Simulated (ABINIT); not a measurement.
Computed results, one entry a study.

### CsHgH3 (Pm-3m): phonons by linear response

Symmetry: Pm-3m, No. 221, cubic system. Conventional cell: a = 4.168 Å, b = 4.168 Å, c = 4.168 Å, α = 90.00°, β = 90.00°, γ = 90.00°. Nearest to Cs lie 12 H at 2.95 Å. Nearest to Hg lie 6 H at 2.08 Å. H has 2 Hg at 2.08 Å and 4 Cs at 2.95 Å and 8 H at 2.95 Å nearest. Farther neighbours are not listed.

```yaml
method: DFT LDA, scalar-relativistic, plane waves, PseudoDojo norm-conserving pseudopotentials
program: ABINIT 10.8.3
settings_of_one_run: cutoff 31 Ha, 6×6×6 k-mesh, nonlocal form spherical harmonics, Gaussian occupations, smearing width 0.01 Ha, tolvrs 1.00e-10, 2×2×2 q-mesh
notes: The structure was built from a prototype and need not be the compound’s stable phase. The program’s warnings: ASR/=0 not allowed with q/=0 => ASR reset to 0 locally 
. The most unstable solved mode lies at q = (0.5, 0.5, 0.5), on the zone boundary, so the distortion that it points to doubles the cell. These are harmonic frequencies at zero temperature: anharmonic shifts and linewidths and thermal expansion are left out. Spin-orbit coupling is left out, which can matter for the heavy elements here. In a metal the frequencies hang on the k mesh and the smearing, most of all near Kohn anomalies. The q mesh stands for a supercell only 8.3 Å across, so branches between the solved wavevectors are rough.
space_group_after_relaxation: Pm-3m
volume_per_atom: 14.5 Å³
highest_optical_zone_centre_mode_no_lo_to_term: 905.1 cm⁻¹
lowest_optical_zone_centre_mode: 88.0 cm⁻¹
q_mesh: 2×2×2
lowest_mode_on_the_q_mesh_acoustic_ones_at_the_zone_centre_apart: -769.7 cm⁻¹
imaginary_modes_on_the_q_mesh: yes
```

CsHgH3 (Pm-3m) is unstable: a mode solved on the 2×2×2 mesh is imaginary, 770i cm⁻¹; its spectrum reaches 905 cm⁻¹. At the LDA level the optical modes of CsHgH3 (Pm-3m) at the zone centre run from 88 to 905 cm⁻¹.

Measured cost of this study's runs, whether or not they are used above (ABINIT, LDA, CsHgH3, 5 atoms), on shared hosts:

| run | k-mesh | cutoff | q-mesh | hardware | runs | wall time |
| --- | --- | --- | --- | --- | --- | --- |
| single point | 4×4×4 | 31 Ha | – | 4 MPI ranks of Arm Neoverse V1 | 1 | 16 s |
| relax cell and atoms | 4×4×4 | 32 Ha | – | 4 MPI ranks of Arm Neoverse V1 | 2 | 19 s to 3 min each |
| relax cell and atoms | 6×6×6 | 39 Ha | – | 4 MPI ranks of Arm Neoverse V1 | 1 | 89 s |
| single point | 6×6×6 | 31 Ha | – | 4 MPI ranks of Arm Neoverse V1 | 1 | 28 s |
| zone-centre linear response | 6×6×6 | 31 Ha | – | 4 MPI ranks of Arm Neoverse V1 | 1 | 2.9 min |
| zone-centre analysis | 6×6×6 | 31 Ha | – | 1 thread of Arm Neoverse V1 | 1 | 0.52 s |
| phonons by linear response | 6×6×6 | 31 Ha | 2×2×2 | 4 MPI ranks of Arm Neoverse V1 | 1 | 46 min |
| phonon dispersion | 6×6×6 | 31 Ha | 2×2×2 | 1 thread of Arm Neoverse V1 | 1 | 0.55 s |
| phonon density of states | 6×6×6 | 31 Ha | 2×2×2 | 1 thread of Arm Neoverse V1 | 1 | 1.7 s |

Each time is that of one step. Some steps read the files of earlier runs, which need not all be listed here.

[Host names and launcher messages were left out of these logs when they were recorded.]

[Logs are printed without paths, hosts, clocks, repeated set-up lines and the standing remarks that a program may print on its own settings, such as how far it seeks lower states.]

[Hosts, paths, dates, database ids (printed as entryN), source tags and the programs' standing remarks are cut or masked in the printed files.]
